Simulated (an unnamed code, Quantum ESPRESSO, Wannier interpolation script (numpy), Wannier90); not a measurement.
# 1 ML Co on Mo(110), 1 substrate layers: anomalous Hall and Nernst conductivities from Wannier functions, part 2 of 3

Wanted: a Wannier model of 1 ML Co on Mo(110), 1 substrate layers with spin–orbit coupling, checked against the run, and its Hall response.

Quantum ESPRESSO and Wannier90; PBE, plane waves, spinors with spin–orbit coupling; Wannier interpolation.

So far. Step 2 (The state with spin–orbit coupling): The run ends ferromagnetic, in the typed pattern.

### 7. Check of the interpolation

Level of this step: PBE plane-wave DFT on spinors with spin-orbit coupling, PseudoDojo norm-conserving fully relativistic potentials; Wannier interpolation (Wannier90).

Before any sum the model is held against the path.

w.win reads:

```
(the same file with)
geninterp = true
```

Command:

```sh
$ OMP_NUM_THREADS=1 postw90.x w > geninterp.out
```

What it wrote:

```text
[excerpt: banners, tables of k-points and intermediate centres left out]
                                    SYSTEM
                                    ------
                              Lattice Vectors (Ang)
                    a_1     1.573415  -2.225145   0.000000
                    a_2     1.573415   2.225145   0.000000
                    a_3     0.000000   0.000000  16.085698
                   Unit Cell Volume:     112.63452  (Ang^3)
                        Reciprocal-Space Vectors (Ang^-1)
                    b_1     1.996671  -1.411860   0.000000
                    b_2     1.996671   1.411860  -0.000000
                    b_3    -0.000000   0.000000   0.390607
 *----------------------------------------------------------------------------*
 |   Site       Fractional Coordinate          Cartesian Coordinate (Ang)     |
 +----------------------------------------------------------------------------+
 | mo   1   0.00000   0.00000   0.43517   |    0.00000   0.00000   7.00000    |
 | co   1   0.50000   0.50000   0.56483   |    1.57342   0.00000   9.08570    |
 *----------------------------------------------------------------------------*
 *-------------------------------- POSTW90 -----------------------------------*
 |  Number of Wannier Functions               :                36             |
 |  Number of electrons per state             :                 1             |
 |  Scissor shift applied to conduction bands :             0.000             |
 |  Number of valence bands                   :       not defined             |
 |  Fermi energy (eV)                         :             0.000             |
 |  Output verbosity (1=low, 5=high)          :                 1             |
 |  Timing Level (1=low, 5=high)              :                 1             |
[... cut ...]
 *----------------------------------------------------------------------------*
 *------------------------Generic Band Interpolation--------------------------*
 |  Compute Properties at given k-points      :                 T             |
 |  Calculate band gradients                  :                 F             |
 |  Write data into a single file             :                 T             |
 *----------------------------------------------------------------------------*
 *---------------------------------- K-MESH ----------------------------------*
 +----------------------------------------------------------------------------+
 |                    Distance to Nearest-Neighbour Shells                    |
 |                    ------------------------------------                    |
 |          Shell             Distance (Ang^-1)          Multiplicity         |
 |          -----             -----------------          ------------         |
 +----------------------------------------------------------------------------+
 | The b-vectors are chosen automatically                                     |
 | The following shells are used:                       1,  2,  3             |
 +----------------------------------------------------------------------------+
 |                        Shell   # Nearest-Neighbours                        |
 |                        -----   --------------------                        |
 |                          1               2                                 |
 |                          2               4                                 |
 |                          3               2                                 |
 +----------------------------------------------------------------------------+
 | Completeness relation is fully satisfied [Eq. (B1), PRB 56, 12847 (1997)]  |
 +----------------------------------------------------------------------------+
 |                  b_k Vectors (Ang^-1) and Weights (Ang^2)                  |
 |                  ----------------------------------------                  |
 |            No.         b_k(x)      b_k(y)      b_k(z)        w_b           |
 |            ---        --------------------------------     --------        |
 +----------------------------------------------------------------------------+
 |                           b_k Directions (Ang^-1)                          |
 |                           -----------------------                          |
 |            No.           x           y           z                         |
 |            ---        --------------------------------                     |
 +----------------------------------------------------------------------------+
 Reading restart information from file w.chk :
 written on   at 21:35:36 ... done
 *---------------------------------------------------------------------------*
 |                      Generic Band Interpolation routines                  |
 *---------------------------------------------------------------------------*
 |                                All done.                                  |
 *---------------------------------------------------------------------------*
 *===========================================================================*
 *===========================================================================*
 All done: postw90 exiting
```

Wannier model against the run's bands. Electronic bands along the path, in eV, zero at the Fermi level; # counts the bands kept:

```tsv
point	#12	#13	#14	#15	#16	#17	#18	#19
Γ	-1.06	-0.80	-0.75	-0.67	-0.58	0.22	0.34	0.97
halfway	-0.83	-0.57	-0.54	-0.44	-0.15	0.13	0.37	0.51
Y	-0.46	0.25	0.58	0.73	0.94	1.17	1.66	2.61
halfway	-0.48	0.07	0.25	0.49	0.82	1.17	1.69	2.14
C0	-0.59	-0.41	-0.37	0.13	0.70	1.05	1.08	1.39
halfway	-0.52	-0.27	0.02	0.13	0.48	1.75	1.96	2.06
Σ0	-0.59	-0.41	-0.37	0.13	0.70	1.05	1.08	1.39
halfway	-1.33	-1.22	-1.17	-0.51	-0.12	0.24	0.52	0.98
Γ	-1.06	-0.80	-0.75	-0.67	-0.58	0.22	0.34	0.97
halfway	-1.19	-0.97	-0.92	-0.53	0.07	0.10	0.47	0.83
S	-0.52	-0.27	0.02	0.13	0.48	1.75	1.96	2.06
```

The same for DFT:

```tsv
point	#12	#13	#14	#15	#16	#17	#18	#19
Γ	-1.06	-0.80	-0.75	-0.67	-0.58	0.22	0.34	0.97
Y	-0.45	0.26	0.56	0.71	0.92	1.16	1.65	2.41
C0	-0.59	-0.41	-0.37	0.13	0.69	1.04	1.08	1.38
Σ0	-0.59	-0.41	-0.37	0.13	0.69	1.04	1.08	1.38
Γ	-1.06	-0.80	-0.75	-0.67	-0.58	0.22	0.34	0.97
S	-0.59	-0.34	0.00	0.12	0.48	1.64	1.95	2.01
```

Read from the output:

```yaml
miss_along_the_path_near_the_fermi_energy_r_m_s: 0.0171 eV
miss_along_the_path_near_the_fermi_energy_largest: 0.0913 eV
```

### 8. Hall conductivity by postw90

postw90 sums the same curvature point by point at zero temperature, here on a coarse mesh as a check of size and sign.

w.win reads:

```
(the same file with)
berry = true
berry_task = ahc
berry_kmesh = 60 60 1
berry_curv_adpt_kmesh = 3
berry_curv_adpt_kmesh_thresh = 100
fermi_energy_min = 0.3766
fermi_energy_max = 2.3766
fermi_energy_step = 0.1
```

Command:

```sh
$ OMP_NUM_THREADS=1 mpirun -n 2 postw90.x w > ahc.out
```

What it wrote:

```text
[excerpt: banners, tables of k-points and intermediate centres left out]
                                    SYSTEM
                                    ------
                              Lattice Vectors (Ang)
                    a_1     1.573415  -2.225145   0.000000
                    a_2     1.573415   2.225145   0.000000
                    a_3     0.000000   0.000000  16.085698
                   Unit Cell Volume:     112.63452  (Ang^3)
                        Reciprocal-Space Vectors (Ang^-1)
                    b_1     1.996671  -1.411860   0.000000
                    b_2     1.996671   1.411860  -0.000000
                    b_3    -0.000000   0.000000   0.390607
 *----------------------------------------------------------------------------*
 |   Site       Fractional Coordinate          Cartesian Coordinate (Ang)     |
 +----------------------------------------------------------------------------+
 | mo   1   0.00000   0.00000   0.43517   |    0.00000   0.00000   7.00000    |
 | co   1   0.50000   0.50000   0.56483   |    1.57342   0.00000   9.08570    |
 *----------------------------------------------------------------------------*
 *-------------------------------- POSTW90 -----------------------------------*
 |  Number of Wannier Functions               :                36             |
 |  Number of electrons per state             :                 1             |
 |  Scissor shift applied to conduction bands :             0.000             |
 |  Number of valence bands                   :       not defined             |
 |  Fermi energy     :      21 steps from    0.377 to    2.377 eV             |
 |  Output verbosity (1=low, 5=high)          :                 1             |
 |  Timing Level (1=low, 5=high)              :                 1             |
[... cut ...]
 ==========     0.0000     0.0000   131.6716
 Fermi energy (ev):    1.3766
  Points triggering refinement:    4( 0.11%)
 AHC (S/cm)       x          y          z
 ==========     0.0000     0.0000    33.7206
 Fermi energy (ev):    1.4766
  Points triggering refinement:   14( 0.39%)
 AHC (S/cm)       x          y          z
 ==========     0.0000     0.0000  -114.7496
 Fermi energy (ev):    1.5766
  Points triggering refinement:   20( 0.56%)
 AHC (S/cm)       x          y          z
 ==========     0.0000     0.0000   -11.2970
 Fermi energy (ev):    1.6766
  Points triggering refinement:   10( 0.28%)
 AHC (S/cm)       x          y          z
 ==========     0.0000     0.0000   -77.0318
 Fermi energy (ev):    1.7766
  Points triggering refinement:   12( 0.33%)
 AHC (S/cm)       x          y          z
 ==========     0.0000     0.0000   423.1157
 Fermi energy (ev):    1.8766
  Points triggering refinement:    0( 0.00%)
 AHC (S/cm)       x          y          z
 ==========    -0.0000     0.0000    14.5152
 Fermi energy (ev):    1.9766
  Points triggering refinement:   22( 0.61%)
 AHC (S/cm)       x          y          z
 ==========     0.0000     0.0000    58.0899
 Fermi energy (ev):    2.0766
  Points triggering refinement:   26( 0.72%)
 AHC (S/cm)       x          y          z
 ==========    -0.0000    -0.0000   194.6463
 Fermi energy (ev):    2.1766
  Points triggering refinement:   16( 0.44%)
 AHC (S/cm)       x          y          z
 ==========    -0.0000    -0.0000   112.0742
 Fermi energy (ev):    2.2766
  Points triggering refinement:   24( 0.67%)
 AHC (S/cm)       x          y          z
 ==========    -0.0000    -0.0000    19.2980
 Fermi energy (ev):    2.3766
  Points triggering refinement:   16( 0.44%)
 AHC (S/cm)       x          y          z
 ==========    -0.0000     0.0000    -7.2570
 *===========================================================================*
 *===========================================================================*
 All done: postw90 exiting
```

T = 0 K, mesh [60, 60, 1]. Anomalous Hall conductivity, xy against shift of the Fermi energy, zero at the Fermi energy typed for the model:

```tsv
shift of the Fermi energy (eV)	anomalous Hall conductivity, xy (e²/h)
-1.000	0.039
-0.900	-0.204
-0.800	-0.851
-0.700	-0.864
-0.600	0.267
-0.500	1.19
-0.400	0.837
-0.300	0.791
-0.200	0.673
-0.100	0.547
0.000	0.14
0.100	-0.476
0.200	-0.047
0.300	-0.32
0.400	1.76
0.500	0.06
0.600	0.241
0.700	0.808
0.800	0.465
0.900	0.08
1.000	-0.03
```

The scan is centred on the Fermi energy typed for the model. At zero temperature and on this coarse mesh it is a rough check: at zero shift it gives 0.140 against -0.029 from the script's dense sum, the other sign, so this small value isn't confirmed.

(Continued in part 3 of 3.)

[Logs and program files are shortened in this print: banners, set-up blocks, solver, clock and traceback lines can be left out without a mark of their own.]

[Logs are printed without paths, hosts, clocks, repeated set-up lines and the standing remarks that a program may print on its own settings, such as how far it seeks lower states.]

[Hosts, paths, dates, database ids (printed as entryN), source tags and the programs' standing remarks are cut or masked in the printed files.]

[Where a cell is said to come from a database of computed structures, the database is the Materials Project.]

[Lattice constants of own cells that a recipe calls measured were typed without a cited source.]

[This study's Quantum ESPRESSO runs used version 7.5.]
